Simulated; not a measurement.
# Photoemission of amorphous ZrO2, part 3 of 7

How wide do site differences make the core lines of amorphous ZrO2?

DFT, LDA, plane-wave PAW, scalar-relativistic; PAW set soft_1.

So far. Step 3 (Dynamics at 3500 K): Beyond half the shortest lattice vector, 3.9 Å, g(r) counts periodic images.

### Step 4. Dynamics at 1925 K

A short run with the thermostat set to 1925 K, starting from rest and too brief to equilibrate, lets it settle further; the cutoff and mesh are cut down, since only a plausible structure is wanted.

input.yaml

```yaml
crystal:
  lattice:
    - [7.7870889383, 0.0, 0.0]
    - [0.0, 7.7870889383, 0.0]
    - [0.0, 0.0, 7.7870889383]
  atoms:
    - { symbol: Zr, position: [0.5449134781, 0.7182073219, 0.8056564277] }
    - { symbol: Zr, position: [0.3284893885, 0.0035707795, 0.491231641] }
    - { symbol: Zr, position: [0.190133123, 1.1768871553, 0.9091735955] }
    - { symbol: Zr, position: [0.8107456594, 1.0717568715, 0.0977084822] }
    - { symbol: Zr, position: [0.469643728, 0.2425668693, 0.177742604] }
    - { symbol: Zr, position: [0.0401331465, 0.3031476223, 0.4655344837] }
    - { symbol: Zr, position: [0.5918789205, 0.3348491033, 0.745503919] }
    - { symbol: Zr, position: [1.0991781829, 0.6746540282, 0.7417871208] }
    - { symbol: Zr, position: [0.7902220405, -0.0274260662, 0.5418898882] }
    - { symbol: Zr, position: [0.8470460348, 0.4690873941, 0.0945859786] }
    - { symbol: Zr, position: [0.546791816, 0.7304753963, 0.2752812267] }
    - { symbol: Zr, position: [0.084466893, 0.7522475904, 0.2354220448] }
    - { symbol: O, position: [0.0534594553, 0.9725757831, 1.0231470317] }
    - { symbol: O, position: [0.7311760712, 0.9005741783, 0.7826693596] }
    - { symbol: O, position: [0.0399080673, 0.4112424434, 0.6795426389] }
    - { symbol: O, position: [0.6947905093, 0.2702497954, 0.9948274832] }
    - { symbol: O, position: [0.0952487248, 0.1308874287, 0.6547542355] }
    - { symbol: O, position: [0.6358648935, 0.4794746598, 1.2436216955] }
    - { symbol: O, position: [0.4442607378, 0.5485804401, 0.5903382598] }
    - { symbol: O, position: [0.5954891198, 0.0659304299, 0.2851771633] }
    - { symbol: O, position: [0.3549161242, 0.0298948919, 0.0870121055] }
    - { symbol: O, position: [1.0714150054, 0.5104520892, 0.3157163828] }
    - { symbol: O, position: [0.043215979, 0.6184131105, -0.0155469187] }
    - { symbol: O, position: [0.0229021153, 0.2722452586, 1.1538820442] }
    - { symbol: O, position: [0.4562793291, 0.134352694, 0.7341123487] }
    - { symbol: O, position: [-0.2377475065, 0.1960786759, 0.621318253] }
    - { symbol: O, position: [0.0008719708, 0.7779133585, 0.5305972555] }
    - { symbol: O, position: [0.7333874914, 0.5359652372, 0.8483531879] }
    - { symbol: O, position: [0.9330145715, 0.0319913368, 1.3345067319] }
    - { symbol: O, position: [0.3242495987, 0.8442279119, 0.3066373675] }
    - { symbol: O, position: [0.3559169303, 0.3510648412, -0.0263802894] }
    - { symbol: O, position: [0.2880734488, 0.2160183069, 0.3207831386] }
    - { symbol: O, position: [0.4563654056, 0.7321831526, 0.0213708316] }
    - { symbol: O, position: [0.5529132081, 0.8761675806, 0.5144946259] }
    - { symbol: O, position: [0.3012153825, 0.8058166378, 0.6948886658] }
    - { symbol: O, position: [0.7860156323, 0.7929436266, 0.1492199868] }
kpoints:
  mp_grid: { grid: [1, 1, 1] }
scf:
  occupations: { method: fermi_dirac, width: 0.1 }
  n_extra_bands: 24
hamiltonian:
  xc: lda
  pseudopotentials: { kind: paw, paw: { folder: soft_1 }, xc_functional: pbe }
output:
  forces: true
basis:
  ecutwfc: 320
md:
  timestep: 1.5
  n_steps: 396
  ensemble: nvt_langevin
  temperature: 1925
  seed: 1
```

Launch:

```console
$ dft run input.yaml --threads 8 --pin off --max-ram 23552MiB --backend cpu --events-out ev --progress --plain --runs-dir out
```

Numbers of over 12 decimals in the logs are rounded to 6 here.

What it wrote:

```text
[...]
Crystal: 36 atoms, lattice volume = 472.199 Å³
Basis set: ecut = 320 eV, 6187 PW (Γ)
Bands: 168, of which v1, the nominal top of the filled ones, is band 144 counted from 1 (143 counted from 0)
Symmetry: 1 space group operations
k-points: 1
[...]
SCF iter   1: F=—  HF=-62301.811896 eV  |F-HF|=—  |Δ(HF+E_count)|=         —  Δρ=6.32e-2  dr2=2.26e1  ethr=3.10e-3  ⟨swp⟩=5.0  Hψ=580  notcnv=0
[...]
SCF iter  12: F=-62295.333411 eV  HF=-62295.333411 eV  |F-HF|=6.74e-9  |Δ(HF+E_count)|=   3.65e-9  Δρ=1.51e-6  dr2=1.46e-8  ethr=1.25e-11  ⟨swp⟩=4.0  Hψ=532  notcnv=0
SCF 1 converged in 12 iterations: F = -62295.333411 eV  dr2 = 1.46e-8
[...]
md step     0: t =     0.00 fs  T =     0.0 K  F+E_penalty+E_count = -62295.33341117 eV  E_kin = 0.000000 eV  (12 SCF iters)
[...]
SCF iter   8: F=-62295.570130 eV  HF=-62295.570130 eV  |F-HF|=3.20e-10  |Δ(HF+E_count)|=   1.74e-8  Δρ=1.08e-6  dr2=5.78e-9  ethr=1.25e-11  ⟨swp⟩=2.0  Hψ=558  notcnv=0
SCF 2 converged in 8 iterations: F = -62295.570130 eV  dr2 = 5.78e-9
md step     1: t =     1.50 fs  T =   114.5 K  F+E_penalty+E_count = -62295.57013007 eV  E_kin = 0.532626 eV  (8 SCF iters)
[...]
SCF iter   9: F=-62296.208802 eV  HF=-62296.208802 eV  |F-HF|=5.49e-9  |Δ(HF+E_count)|=   5.05e-9  Δρ=1.41e-6  dr2=1.01e-8  ethr=1.25e-11  ⟨swp⟩=4.0  Hψ=463  notcnv=0
SCF 3 converged in 9 iterations: F = -62296.208802 eV  dr2 = 1.01e-8
md step     2: t =     3.00 fs  T =   321.0 K  F+E_penalty+E_count = -62296.20880161 eV  E_kin = 1.493539 eV  (9 SCF iters)
[... from here on, the SCF cycles and remarks between the steps are left out ...]
md step     3: t =     4.50 fs  T =   542.6 K  F+E_penalty+E_count = -62297.12417117 eV  E_kin = 2.524784 eV  (9 SCF iters)
md step     4: t =     6.00 fs  T =   750.5 K  F+E_penalty+E_count = -62298.19049407 eV  E_kin = 3.492233 eV  (9 SCF iters)
md step     5: t =     7.50 fs  T =  1130.1 K  F+E_penalty+E_count = -62299.32926983 eV  E_kin = 5.258831 eV  (8 SCF iters)
md step     6: t =     9.00 fs  T =  1331.1 K  F+E_penalty+E_count = -62300.42485041 eV  E_kin = 6.193874 eV  (7 SCF iters)
md step     7: t =    10.50 fs  T =  1569.6 K  F+E_penalty+E_count = -62301.37738726 eV  E_kin = 7.304083 eV  (7 SCF iters)
md step     8: t =    12.00 fs  T =  1806.5 K  F+E_penalty+E_count = -62302.16248051 eV  E_kin = 8.406121 eV  (7 SCF iters)
md step     9: t =    13.50 fs  T =  2005.2 K  F+E_penalty+E_count = -62302.72275452 eV  E_kin = 9.330873 eV  (7 SCF iters)
md step    10: t =    15.00 fs  T =  2100.5 K  F+E_penalty+E_count = -62303.02877115 eV  E_kin = 9.774364 eV  (9 SCF iters)
md step    11: t =    16.50 fs  T =  2267.3 K  F+E_penalty+E_count = -62303.13148592 eV  E_kin = 10.550340 eV  (7 SCF iters)
md step    12: t =    18.00 fs  T =  2143.3 K  F+E_penalty+E_count = -62303.03530486 eV  E_kin = 9.973535 eV  (7 SCF iters)
md step    13: t =    19.50 fs  T =  2104.9 K  F+E_penalty+E_count = -62302.81194958 eV  E_kin = 9.794723 eV  (7 SCF iters)
md step    14: t =    21.00 fs  T =  2112.9 K  F+E_penalty+E_count = -62302.55307981 eV  E_kin = 9.831874 eV  (7 SCF iters)
md step    15: t =    22.50 fs  T =  2090.8 K  F+E_penalty+E_count = -62302.29798566 eV  E_kin = 9.729036 eV  (7 SCF iters)
md step    16: t =    24.00 fs  T =  2088.5 K  F+E_penalty+E_count = -62302.08994257 eV  E_kin = 9.718543 eV  (7 SCF iters)
md step    17: t =    25.50 fs  T =  2035.2 K  F+E_penalty+E_count = -62301.93884385 eV  E_kin = 9.470677 eV  (7 SCF iters)
md step    18: t =    27.00 fs  T =  2012.9 K  F+E_penalty+E_count = -62301.89453913 eV  E_kin = 9.366801 eV  (7 SCF iters)
md step    19: t =    28.50 fs  T =  2098.8 K  F+E_penalty+E_count = -62301.98859824 eV  E_kin = 9.766348 eV  (7 SCF iters)
md step    20: t =    30.00 fs  T =  2016.7 K  F+E_penalty+E_count = -62302.18383004 eV  E_kin = 9.384492 eV  (9 SCF iters)
md step    21: t =    31.50 fs  T =  2166.3 K  F+E_penalty+E_count = -62302.37130145 eV  E_kin = 10.080692 eV  (8 SCF iters)
md step    22: t =    33.00 fs  T =  2228.3 K  F+E_penalty+E_count = -62302.47636442 eV  E_kin = 10.368898 eV  (7 SCF iters)
md step    23: t =    34.50 fs  T =  2211.4 K  F+E_penalty+E_count = -62302.46022999 eV  E_kin = 10.290457 eV  (7 SCF iters)
md step    24: t =    36.00 fs  T =  2145.6 K  F+E_penalty+E_count = -62302.27960475 eV  E_kin = 9.984372 eV  (7 SCF iters)
md step    25: t =    37.50 fs  T =  2136.4 K  F+E_penalty+E_count = -62301.98034132 eV  E_kin = 9.941402 eV  (7 SCF iters)
md step    26: t =    39.00 fs  T =  2133.0 K  F+E_penalty+E_count = -62301.65009170 eV  E_kin = 9.925784 eV  (7 SCF iters)
md step    27: t =    40.50 fs  T =  2091.5 K  F+E_penalty+E_count = -62301.30901685 eV  E_kin = 9.732590 eV  (7 SCF iters)
md step    28: t =    42.00 fs  T =  2109.5 K  F+E_penalty+E_count = -62300.98547078 eV  E_kin = 9.816274 eV  (7 SCF iters)
md step    29: t =    43.50 fs  T =  2050.4 K  F+E_penalty+E_count = -62300.68272465 eV  E_kin = 9.541136 eV  (7 SCF iters)
md step    30: t =    45.00 fs  T =  2013.6 K  F+E_penalty+E_count = -62300.38729858 eV  E_kin = 9.369867 eV  (9 SCF iters)
md step    31: t =    46.50 fs  T =  2014.2 K  F+E_penalty+E_count = -62300.12829130 eV  E_kin = 9.372815 eV  (7 SCF iters)
md step    32: t =    48.00 fs  T =  1936.0 K  F+E_penalty+E_count = -62299.87100196 eV  E_kin = 9.008892 eV  (7 SCF iters)
md step    33: t =    49.50 fs  T =  1909.3 K  F+E_penalty+E_count = -62299.59922667 eV  E_kin = 8.884490 eV  (8 SCF iters)
md step    34: t =    51.00 fs  T =  1881.8 K  F+E_penalty+E_count = -62299.32110621 eV  E_kin = 8.756906 eV  (7 SCF iters)
md step    35: t =    52.50 fs  T =  1795.4 K  F+E_penalty+E_count = -62299.06530300 eV  E_kin = 8.354451 eV  (7 SCF iters)
md step    36: t =    54.00 fs  T =  1714.6 K  F+E_penalty+E_count = -62298.85609416 eV  E_kin = 7.978615 eV  (7 SCF iters)
md step    37: t =    55.50 fs  T =  1676.3 K  F+E_penalty+E_count = -62298.63225286 eV  E_kin = 7.800264 eV  (8 SCF iters)
md step    38: t =    57.00 fs  T =  1588.4 K  F+E_penalty+E_count = -62298.37880379 eV  E_kin = 7.391580 eV  (8 SCF iters)
md step    39: t =    58.50 fs  T =  1641.8 K  F+E_penalty+E_count = -62298.12041795 eV  E_kin = 7.639985 eV  (7 SCF iters)
[...]
md step    60: t =    90.00 fs  T =  2336.7 K  F+E_penalty+E_count = -62300.56958313 eV  E_kin = 10.873593 eV  (10 SCF iters)
md step    61: t =    91.50 fs  T =  2258.5 K  F+E_penalty+E_count = -62300.60645553 eV  E_kin = 10.509628 eV  (7 SCF iters)
md step    62: t =    93.00 fs  T =  2180.4 K  F+E_penalty+E_count = -62300.68807311 eV  E_kin = 10.146241 eV  (7 SCF iters)
md step    63: t =    94.50 fs  T =  2164.9 K  F+E_penalty+E_count = -62300.73770378 eV  E_kin = 10.073960 eV  (7 SCF iters)
md step    64: t =    96.00 fs  T =  2187.1 K  F+E_penalty+E_count = -62300.75190042 eV  E_kin = 10.177378 eV  (7 SCF iters)
md step    65: t =    97.50 fs  T =  2280.0 K  F+E_penalty+E_count = -62300.74677839 eV  E_kin = 10.609441 eV  (8 SCF iters)
md step    66: t =    99.00 fs  T =  2220.0 K  F+E_penalty+E_count = -62300.72896976 eV  E_kin = 10.330422 eV  (8 SCF iters)
md step    67: t =   100.50 fs  T =  2120.9 K  F+E_penalty+E_count = -62300.72236206 eV  E_kin = 9.869171 eV  (8 SCF iters)
md step    68: t =   102.00 fs  T =  2198.8 K  F+E_penalty+E_count = -62300.75552139 eV  E_kin = 10.231995 eV  (7 SCF iters)
md step    69: t =   103.50 fs  T =  2236.1 K  F+E_penalty+E_count = -62300.84223319 eV  E_kin = 10.405314 eV  (7 SCF iters)
md step    70: t =   105.00 fs  T =  2312.7 K  F+E_penalty+E_count = -62300.93556358 eV  E_kin = 10.761873 eV  (10 SCF iters)
SCF iter   1: F=—  HF=-62300.983297 eV  |F-HF|=—  |Δ(HF+E_count)|=         —  Δρ=4.46e-4  dr2=6.03e-4  ethr=2.62e-6  ⟨swp⟩=4.0  Hψ=492  notcnv=0
[...]
SCF iter   8: F=-62300.983104 eV  HF=-62300.983104 eV  |F-HF|=8.44e-10  |Δ(HF+E_count)|=   6.65e-9  Δρ=1.04e-6  dr2=4.66e-9  ethr=1.25e-11  ⟨swp⟩=4.0  Hψ=436  notcnv=0
SCF 72 converged in 8 iterations: F = -62300.983104 eV  dr2 = 4.66e-9
md step    71: t =   106.50 fs  T =  2314.9 K  F+E_penalty+E_count = -62300.98310437 eV  E_kin = 10.772063 eV  (8 SCF iters)
SCF iter   1: F=—  HF=-62300.994313 eV  |F-HF|=—  |Δ(HF+E_count)|=         —  Δρ=4.83e-4  dr2=8.19e-4  ethr=2.09e-6  ⟨swp
```

The job ended after 4.4 min (8 threads of Intel Xeon 6975P-C (Granite Rapids), shared host; peak memory 0.54 GiB; 24 min of CPU time).

Rows from the run:

```csv
time (fs),T (K),potential (meV/atom)
0.0,0,0.0
39.0,2133,-175.5
79.5,2179,-136.7
118.5,1955,-132.2
159.0,1617,-173.3
198.0,1684,-160.7
237.0,1950,-139.3
277.5,1720,-123.1
316.5,1702,-142.3
357.0,1851,-191.3
396.0,1653,-112.9
435.0,1853,-176.2
475.5,2021,-136.8
514.5,2034,-186.8
555.0,1922,-205.8
594.0,2006,-232.9
```

Mean square displacement at the end: Zr 0.53 Å², O 1.6 Å².

Positions (Å) and forces (eV/Å) at 594.0 fs:

```xyz
36
Lattice="7.787 0.000 0.000 0.000 7.787 0.000 0.000 0.000 7.787" Properties=species:S:1:pos:R:3:forces:R:3 pbc="T T T"
Zr    3.869    5.464    6.394   -2.838    3.392   -2.975
Zr    1.853   -0.248    4.300    0.053   -0.894   -0.710
Zr    0.773   10.442    6.721   -0.890    0.972    0.765
Zr    5.587    7.672    0.605    1.181   -1.379   -1.197
Zr    3.070    1.869    1.654   -0.215   -0.639   -1.884
Zr    0.389    2.660    3.733   -1.284   -2.019    1.387
Zr    4.371    2.353    5.752    0.297    1.899    0.309
Zr    7.597    5.747    6.299   -1.776    2.823   -1.139
Zr    5.569   -0.008    3.939    0.605   -2.224    0.903
Zr    5.828    3.303    0.656    2.447   -1.630    0.112
Zr    3.414    4.676    2.977    0.236    4.557    2.243
Zr    0.037    5.441    2.209   -1.478    3.592   -1.067
O    -0.296    6.575    8.358   -1.691    2.283   -0.348
O     5.775    7.043    5.993    0.019   -1.428    1.097
O     0.191    4.033    5.245   -0.321   -0.510   -1.419
O     4.567    1.611    7.710   -0.266    1.309   -0.411
O     1.037    1.289    5.377   -0.029    1.218   -1.592
O     3.963    3.633    9.239    1.498    0.306   -2.142
O     4.342    3.533    4.147   -0.146    1.056   -0.763
O     4.987    1.129    2.164    0.125   -0.942    0.335
O     1.989    1.793   -0.007    2.743   -0.656    2.785
O     6.958    3.726    2.620   -1.924   -1.658   -2.000
O    -0.129    4.464   -0.013   -0.488   -4.192    1.819
O    -0.785    1.721    7.611   -1.625    1.320    1.322
O     3.876    1.023    4.650   -2.404   -2.687   -1.156
O    -1.483    1.745    4.437    0.524    0.384    0.344
O    -0.198    6.995    4.103   -0.898   -0.767   -0.798
O     5.223    4.189    6.657    2.581   -1.456    1.666
O     9.456    1.176   10.570   -1.090    0.139    0.966
O     1.675    6.284    2.648    2.247   -0.800    0.182
O     2.654    3.887   -1.818    0.906   -0.920    1.394
O     1.730    3.676    2.638    0.259   -0.044   -0.570
O     3.911    6.692    0.114    0.305   -0.449    0.553
O     3.612    6.394    4.241    1.087   -0.935    1.103
O     1.516    6.410    5.910    1.847   -0.197    1.327
O     5.595    6.119    2.371    0.403    1.176   -0.439
```

From the last frames. Pair distribution g(r) against r; read off at these points:

```csv
r (Å),O–O,O–Zr,Zr–Zr
0.03,0,0,0
0.17,0,0,0
0.31,0,0,0
0.44,0,0,0
0.65,0,0,0
0.78,0,0,0
0.92,0,0,0
1.06,0,0,0
1.19,0,0,0
1.33,0,0,0
1.46,0,0,0
1.60,0,0,0
1.81,0,1.17,0
1.94,0,4.76,0
2.08,0,3.77,0
2.21,0.293,2.68,0
2.35,0.303,1.69,0
2.49,1.82,1.08,0
2.62,1.95,0.383,0
2.69,2.28,0.165,0
2.83,2.45,0.269,0
2.96,1.83,0.136,0
3.10,0.896,0,0.996
3.17,1.60,0.381,1.14
3.24,1.12,0.388,3.93
3.37,0.673,0.484,1.85
3.51,0.680,0.233,3.19
3.58,1.46,0.112,2.24
3.65,1.24,0.378,1.73
3.85,0.517,0.565,0.711
3.99,0.874,1.07,0.904
4.12,0.747,1.52,0.563
4.19,1.29,1.88,0.709
4.26,1.04,1.48,0.528
4.39,0.892,2.19,1.19
4.53,0.781,1.75,0.653
4.67,0.659,1.88,0.527
4.80,0.571,1.11,0.539
5.01,1.14,0.907,0.305
5.14,0.877,0.796,0.579
5.28,1.24,0.841,0.687
5.42,1.53,0.489,0.816
```

Beyond half the shortest lattice vector, 3.9 Å, g(r) counts periodic images.

Numbers from this step:

- free energy: -62303.7166 eV
- Fermi energy: 10.20 eV
- gap by band count: 3.081 eV

(Continued in part 4 of 7.)

[Logs are printed without paths, hosts, clocks, repeated set-up lines and the standing remarks that a program may print on its own settings, such as how far it seeks lower states.]

[Hosts, paths, dates, database ids (printed as entryN), source tags and the programs' standing remarks are cut or masked in the printed files.]

[Maps of the electrostatic potential energy from the program leave out the sawtooth potential of an applied field or a dipole correction, so their vacuum need not be flat; work functions include it.]
